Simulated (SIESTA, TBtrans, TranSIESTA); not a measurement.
# Transport through two Li(110) faces with their outer planes 2.6 Å apart, first of a series, part 2 of 2

How does the conductance change along a series of junctions, the first being two Li(110) faces with their outer planes 2.6 Å apart? The current runs along the third cell vector; the first and last atoms are layers of the leads.

SIESTA 5.4.2, TranSIESTA 5.4.2 and TBtrans 5.4.2; PBE, numerical atomic orbitals (SZP), PseudoDojo norm-conserving files converted to PSML; Green functions with half-infinite leads (the session's first sound run).

So far, transmission at the Fermi level: step 4 (transmission at zero bias, case gap 2.6 Å) 0.849; step 6 (another cell, case gap 3.1 Å) 0.717; step 8 (another cell, case gap 3.6 Å) 0.558.

## (10) Transmission at zero bias, case gap 4.1 Å

This step: PBE, numerical atomic orbitals (SZP), PseudoDojo norm-conserving files converted to PSML; open system by non-equilibrium Green functions (TBtrans 5.4.2).

File TBT.fdf:

```
TS.Voltage 0 eV
%block TBT.k
  14 0 0 0.0
  0 18 0 0.0
  0 0 1 0.0
%endblock TBT.k
%block TBT.Contour.line
  from -1.02 eV to 1.02 eV
  delta 0.04 eV
  method mid-rule
%endblock TBT.Contour.line
TBT.T.Bulk true
TBT.DOS.Gf true
TBT.T.Eig 0
TBT.Elecs.Eta 0.0001 eV
%include DEV.fdf
```

Started as:

```console
$ OMP_NUM_THREADS=1 mpirun -n 4 tbtrans TBT.fdf > s3.tbt0.out
```

The job ended after 4.2 s (4 MPI ranks of Arm Neoverse V1, shared host; peak memory 0.19 GiB).

One spin. Transmission against energy, zero at the Fermi level:

energy (eV), transmission and a bar from the least value:
```
   -1.000      0.234 
   -0.920      0.249 ##
   -0.880      0.256 ###
   -0.800      0.272 ######
   -0.720      0.287 ########
   -0.640      0.302 ##########
   -0.600      0.309 ###########
   -0.520      0.323 #############
   -0.440      0.337 ################
   -0.360      0.352 ##################
   -0.320      0.360 ###################
   -0.240      0.375 #####################
   -0.160      0.389 #######################
   -0.120      0.395 ########################
   -0.040      0.407 ##########################
    0.000      0.413 ###########################
    0.040      0.418 ############################
    0.120      0.426 #############################
    0.160      0.429 #############################
    0.240      0.432 ##############################
    0.320      0.432 ##############################
    0.360      0.431 ##############################
    0.400      0.432 ##############################
    0.440      0.431 ##############################
    0.520      0.424 #############################
    0.600      0.426 #############################
    0.640      0.428 #############################
    0.720      0.430 ##############################
    0.800      0.431 ##############################
    0.880      0.421 ############################
    0.920      0.420 ############################
    1.000      0.414 ###########################
```

The conductance is 0.412 G0, 0.49 times that of the case gap 2.6 Å. By hand: Mott's formula S = −(π²k²T/3e) d ln T/dE has the factor 7.33 µV/K × eV at 300 K; T(−0.05 eV) = 0.4059 and T(+0.05 eV) = 0.4188 give a slope of 0.313 per eV and S ≈ -2.29 µV/K, against -2.26 from the full integral. Per area that is a resistance of 0.00262 Ω µm², or 1.37 fΩ m² once the contact resistance of the lead's 0.8630 channels (thermal mean) is taken off.

## (11) Self-consistent junction, 0 V, case gap 4.6 Å

This step: PBE, numerical atomic orbitals (SZP), PseudoDojo norm-conserving files converted to PSML; open system by non-equilibrium Green functions (TranSIESTA 5.4.2).

Changed here: gap 4.6 Å.

File DEV.fdf:

```
SystemLabel DEV
NumberOfAtoms 12
NumberOfSpecies 1
%block ChemicalSpeciesLabel
  1 3 Li
%endblock ChemicalSpeciesLabel
LatticeConstant 1.0 Ang
%block LatticeVectors
  3.440000 0.000000 0.000000
  1.720000 2.432447 0.000000
  0.000000 0.000000 31.356921
%endblock LatticeVectors
AtomicCoordinatesFormat Ang
%block AtomicCoordinatesAndAtomicSpecies
  0.000000 0.000000 1.216224 1
  1.720000 0.000000 3.648671 1
  0.000000 0.000000 6.081118 1
  1.720000 0.000000 8.513566 1
  0.000000 0.000000 10.946013 1
  1.720000 0.000000 13.378460 1
  0.000000 0.000000 17.978460 1
  1.720000 0.000000 20.410908 1
  0.000000 0.000000 22.843355 1
  1.720000 0.000000 25.275802 1
  0.000000 0.000000 27.708250 1
  1.720000 0.000000 30.140697 1
%endblock AtomicCoordinatesAndAtomicSpecies
XC.Functional GGA
XC.Authors PBE
PAO.BasisSize SZP
PAO.EnergyShift 0.01 Ry
PAO.SplitNorm 0.15
Mesh.Cutoff 300 Ry
ElectronicTemperature 300 K
Spin non-polarized
MaxSCFIterations 200
SCF.MustConverge true
SCF.DM.Tolerance 0.002
SCF.H.Tolerance 0.03 eV
TS.SCF.DM.Tolerance 0.0001
TS.SCF.H.Tolerance 2.205e-04 Ry
SCF.Mixer.Method Pulay
SCF.Mixer.Weight 0.05
SCF.Mixer.History 10
WriteMullikenPop 1
PAO.Polarization.NonPerturbative true
%block kgrid.MonkhorstPack
  8 0 0 0.0
  0 10 0 0.0
  0 0 2 0.0
%endblock kgrid.MonkhorstPack
%block TS.Elecs
  Left
  Right
%endblock TS.Elecs
%block TS.Elec.Left
  HS ELEC.TSHS
  chemical-potential Left
  semi-inf-direction -A3
  electrode-position 1
  bulk true
  Eta 0.0001 eV
  Out-of-core true
  tbt.Out-of-core false
%endblock TS.Elec.Left
%block TS.Elec.Right
  HS ELEC.TSHS
  chemical-potential Right
  semi-inf-direction +A3
  electrode-position end -1
  bulk true
  Eta 0.0001 eV
  Out-of-core true
  tbt.Out-of-core false
%endblock TS.Elec.Right
%block TS.ChemPots
  Left
  Right
%endblock TS.ChemPots
%block TS.ChemPot.Left
  mu V/2
  contour.eq
    begin
      C-Left
      T-Left
    end
%endblock TS.ChemPot.Left
%block TS.Contour.C-Left
  part circle
  from -70.0 eV + V/2 to -10 kT + V/2
  points 40
  method g-legendre
%endblock TS.Contour.C-Left
%block TS.Contour.T-Left
  part tail
  from prev to inf
  points 10
  method g-fermi
%endblock TS.Contour.T-Left
%block TS.ChemPot.Right
  mu -V/2
  contour.eq
    begin
      C-Right
      T-Right
    end
%endblock TS.ChemPot.Right
%block TS.Contour.C-Right
  part circle
  from -70.0 eV - V/2 to -10 kT - V/2
  points 40
  method g-legendre
%endblock TS.Contour.C-Right
%block TS.Contour.T-Right
  part tail
  from prev to inf
  points 10
  method g-fermi
%endblock TS.Contour.T-Right
TS.Elecs.Neglect.Principal true
TS.Contours.Eq.Pole 2.5 eV
%block TS.Contours.nEq
  neq
%endblock TS.Contours.nEq
%block TS.Contour.nEq.neq
  part line
  from -|V|/2 - 5 kT to |V|/2 + 5 kT
  delta 0.02 eV
  method mid-rule
%endblock TS.Contour.nEq.neq
Diag.ParallelOverK true
SaveElectrostaticPotential true
DM.UseSaveDM true
SolutionMethod transiesta
TS.Voltage 0 eV
TS.SCF.dQ.Converge false
TS.Contours.nEq.Eta 0.005 eV
```

Started as:

```console
$ OMP_NUM_THREADS=1 mpirun -n 4 siesta DEV.fdf > s4.scf0.out
```

Elapsed: 23 s, on 4 MPI ranks; peak memory 0.81 GiB.

The open region is not held to a fixed charge; it ends 6.6e-4 electron over neutrality, which is small.

## (12) Transmission at zero bias, case gap 4.6 Å

This step: PBE, numerical atomic orbitals (SZP), PseudoDojo norm-conserving files converted to PSML; open system by non-equilibrium Green functions (TBtrans 5.4.2).

TBT.fdf is that of step 10.

Started as:

```console
$ OMP_NUM_THREADS=1 mpirun -n 4 tbtrans TBT.fdf > s4.tbt0.out
```

Elapsed: 4.3 s, on 4 MPI ranks; peak memory 0.19 GiB.

One spin. Table of transmission by energy, zero at the Fermi level:

| energy (eV) | transmission |
| --- | --- |
| -1.000 | 0.134 |
| -0.920 | 0.146 |
| -0.880 | 0.152 |
| -0.800 | 0.164 |
| -0.720 | 0.177 |
| -0.640 | 0.191 |
| -0.600 | 0.197 |
| -0.520 | 0.211 |
| -0.440 | 0.225 |
| -0.360 | 0.239 |
| -0.320 | 0.247 |
| -0.240 | 0.261 |
| -0.160 | 0.275 |
| -0.120 | 0.282 |
| -0.040 | 0.294 |
| 0.000 | 0.299 |
| 0.040 | 0.304 |
| 0.120 | 0.312 |
| 0.160 | 0.315 |
| 0.240 | 0.318 |
| 0.320 | 0.318 |
| 0.360 | 0.317 |
| 0.440 | 0.318 |
| 0.520 | 0.314 |
| 0.600 | 0.315 |
| 0.640 | 0.317 |
| 0.720 | 0.318 |
| 0.800 | 0.322 |
| 0.880 | 0.312 |
| 0.920 | 0.314 |
| 1.000 | 0.311 |

The conductance is 0.299 G0, 0.35 times that of the case gap 2.6 Å. The thermopower is negative, since T(E) rises through the Fermi level. Per area that is a resistance of 0.00362 Ω µm², or 2.37 fΩ m² once the contact resistance of the lead's 0.8630 channels (thermal mean) is taken off.

## (13) The junction at zero bias, case gap 5.2 Å

This step: PBE, numerical atomic orbitals (SZP), PseudoDojo norm-conserving files converted to PSML; open system by non-equilibrium Green functions (TranSIESTA 5.4.2).

Changed here: gap 5.2 Å.

DEV.fdf, as its differences from that of step 11:

```diff
@@ -10,3 +10,3 @@
   1.720000 2.432447 0.000000
-  0.000000 0.000000 31.356921
+  0.000000 0.000000 31.956921
 %endblock LatticeVectors
@@ -20,8 +20,8 @@
   1.720000 0.000000 13.378460 1
-  0.000000 0.000000 17.978460 1
-  1.720000 0.000000 20.410908 1
-  0.000000 0.000000 22.843355 1
-  1.720000 0.000000 25.275802 1
-  0.000000 0.000000 27.708250 1
-  1.720000 0.000000 30.140697 1
+  0.000000 0.000000 18.578460 1
+  1.720000 0.000000 21.010908 1
+  0.000000 0.000000 23.443355 1
+  1.720000 0.000000 25.875802 1
+  0.000000 0.000000 28.308250 1
+  1.720000 0.000000 30.740697 1
 %endblock AtomicCoordinatesAndAtomicSpecies
```

Started as:

```console
$ OMP_NUM_THREADS=1 mpirun -n 4 siesta DEV.fdf > s5.scf0.out
```

It took 24 s on 4 MPI ranks; peak memory 0.8 GiB.

The open region is not held to a fixed charge; it ends 0.0011 electron over neutrality, which is small.

## (14) Transmission at zero bias, case gap 5.2 Å

This step: PBE, numerical atomic orbitals (SZP), PseudoDojo norm-conserving files converted to PSML; open system by non-equilibrium Green functions (TBtrans 5.4.2).

TBT.fdf is that of step 12.

Started as:

```console
$ OMP_NUM_THREADS=1 mpirun -n 4 tbtrans TBT.fdf > s5.tbt0.out
```

Wall time 4.4 s (4 MPI ranks); peak memory 0.2 GiB.

One spin. Table of transmission by energy, zero at the Fermi level:

| energy (eV) | transmission |
| --- | --- |
| -1.000 | 0.0633 |
| -0.920 | 0.0709 |
| -0.880 | 0.0749 |
| -0.800 | 0.0835 |
| -0.720 | 0.0931 |
| -0.640 | 0.103 |
| -0.600 | 0.109 |
| -0.520 | 0.121 |
| -0.440 | 0.133 |
| -0.360 | 0.146 |
| -0.320 | 0.153 |
| -0.240 | 0.167 |
| -0.160 | 0.181 |
| -0.120 | 0.188 |
| -0.040 | 0.200 |
| 0.000 | 0.206 |
| 0.040 | 0.212 |
| 0.120 | 0.221 |
| 0.160 | 0.224 |
| 0.240 | 0.228 |
| 0.320 | 0.228 |
| 0.360 | 0.227 |
| 0.440 | 0.228 |
| 0.520 | 0.224 |
| 0.600 | 0.226 |
| 0.640 | 0.227 |
| 0.720 | 0.227 |
| 0.800 | 0.231 |
| 0.880 | 0.222 |
| 0.920 | 0.223 |
| 1.000 | 0.224 |

The conductance is 0.206 G0, 0.24 times that of the case gap 2.6 Å. The thermopower is negative, since T(E) rises through the Fermi level. Per area that is a resistance of 0.00525 Ω µm², or 3.99 fΩ m² once the contact resistance of the lead's 0.8630 channels (thermal mean) is taken off.

## (15) Comparing the runs

The series side by side:

| case | conductance (G₀) | thermopower (μV/K) |
| --- | --- | --- |
| gap 2.6 Å | 0.8469 | -1.827 |
| gap 3.1 Å | 0.7165 | -1.878 |
| gap 3.6 Å | 0.5575 | -1.905 |
| gap 4.1 Å | 0.4124 | -2.263 |
| gap 4.6 Å | 0.2986 | -3.111 |
| gap 5.2 Å | 0.2059 | -4.962 |

The runs together. Table of transmission by energy, zero at the Fermi level:

| energy (eV) | gap 2.6 Å | gap 3.1 Å | gap 3.6 Å | gap 4.1 Å | gap 4.6 Å | gap 5.2 Å |
| --- | --- | --- | --- | --- | --- | --- |
| -1.000 | 0.612 | 0.501 | 0.365 | 0.234 | 0.134 | 0.0633 |
| -0.920 | 0.631 | 0.525 | 0.384 | 0.249 | 0.146 | 0.0709 |
| -0.840 | 0.650 | 0.542 | 0.400 | 0.264 | 0.158 | 0.0791 |
| -0.760 | 0.675 | 0.562 | 0.418 | 0.279 | 0.171 | 0.0882 |
| -0.680 | 0.679 | 0.579 | 0.434 | 0.295 | 0.184 | 0.0982 |
| -0.600 | 0.681 | 0.591 | 0.448 | 0.309 | 0.197 | 0.109 |
| -0.520 | 0.681 | 0.600 | 0.461 | 0.323 | 0.211 | 0.121 |
| -0.440 | 0.709 | 0.614 | 0.475 | 0.337 | 0.225 | 0.133 |
| -0.360 | 0.745 | 0.632 | 0.491 | 0.352 | 0.239 | 0.146 |
| -0.280 | 0.777 | 0.654 | 0.507 | 0.367 | 0.254 | 0.160 |
| -0.200 | 0.802 | 0.675 | 0.524 | 0.382 | 0.268 | 0.174 |
| -0.120 | 0.816 | 0.693 | 0.538 | 0.395 | 0.282 | 0.188 |
| -0.040 | 0.841 | 0.709 | 0.552 | 0.407 | 0.294 | 0.200 |
| 0.000 | 0.849 | 0.717 | 0.558 | 0.413 | 0.299 | 0.206 |
| 0.040 | 0.856 | 0.725 | 0.564 | 0.418 | 0.304 | 0.212 |
| 0.120 | 0.864 | 0.735 | 0.573 | 0.426 | 0.312 | 0.221 |
| 0.200 | 0.877 | 0.742 | 0.578 | 0.431 | 0.317 | 0.227 |
| 0.280 | 0.861 | 0.738 | 0.579 | 0.432 | 0.318 | 0.229 |
| 0.360 | 0.873 | 0.735 | 0.578 | 0.431 | 0.317 | 0.227 |
| 0.400 | 0.887 | 0.738 | 0.578 | 0.432 | 0.318 | 0.228 |
| 0.440 | 0.884 | 0.733 | 0.576 | 0.431 | 0.318 | 0.228 |
| 0.520 | 0.868 | 0.711 | 0.562 | 0.424 | 0.314 | 0.224 |
| 0.600 | 0.832 | 0.706 | 0.563 | 0.426 | 0.315 | 0.226 |
| 0.680 | 0.840 | 0.710 | 0.567 | 0.429 | 0.318 | 0.228 |
| 0.760 | 0.831 | 0.707 | 0.567 | 0.431 | 0.319 | 0.228 |
| 0.840 | 0.819 | 0.691 | 0.554 | 0.423 | 0.313 | 0.223 |
| 0.920 | 0.760 | 0.665 | 0.543 | 0.420 | 0.314 | 0.223 |
| 1.000 | 0.740 | 0.648 | 0.532 | 0.414 | 0.311 | 0.224 |

## (16) Trend over the series

This step: conductance over a series of junctions (SIESTA post-processed).

The members are gathered to read the trend.

The conductance by gap:

| gap (Å) | conductance (G0 = 2e²/h, a cell) |
| --- | --- |
| 2.60 | 0.847 |
| 3.10 | 0.717 |
| 3.60 | 0.558 |
| 4.10 | 0.412 |
| 4.60 | 0.299 |
| 5.20 | 0.206 |

## (17) Summary of results

```
conductance, gap 2.6 Å : 0.847 G₀
conductance, gap 5.2 Å : 0.206 G₀
```

What this shows: The conductance goes from 0.847 to 0.206 G0 as the gap goes from 2.6 to 5.2 Å, falling at every step. At the widest gap some transverse wave vectors still pass with T up to 1.00, so this is not plain tunnelling and no barrier height is read from it. In the case gap 2.6 Å the junction passes 98 % of what the lead's channels allow, close to ballistic. The geometry stands as built, unrelaxed. The transverse mesh and the energy step were not refined, so the conductance is not shown to be converged. TranSIESTA warns that the electrodes have fewer than the 20 k-points along the current that it recommends. Of the session's 19 records, 5 are not shown: repeated electrode runs and relaxations, cycles of the same form as earlier ones, some side tests of settings, or summaries that rest on unsound runs.

[Logs are printed without paths, hosts, clocks, repeated set-up lines and the standing remarks that a program may print on its own settings, such as how far it seeks lower states.]

[Hosts, paths, dates, database ids (printed as entryN), source tags and the programs' standing remarks are cut or masked in the printed files.]
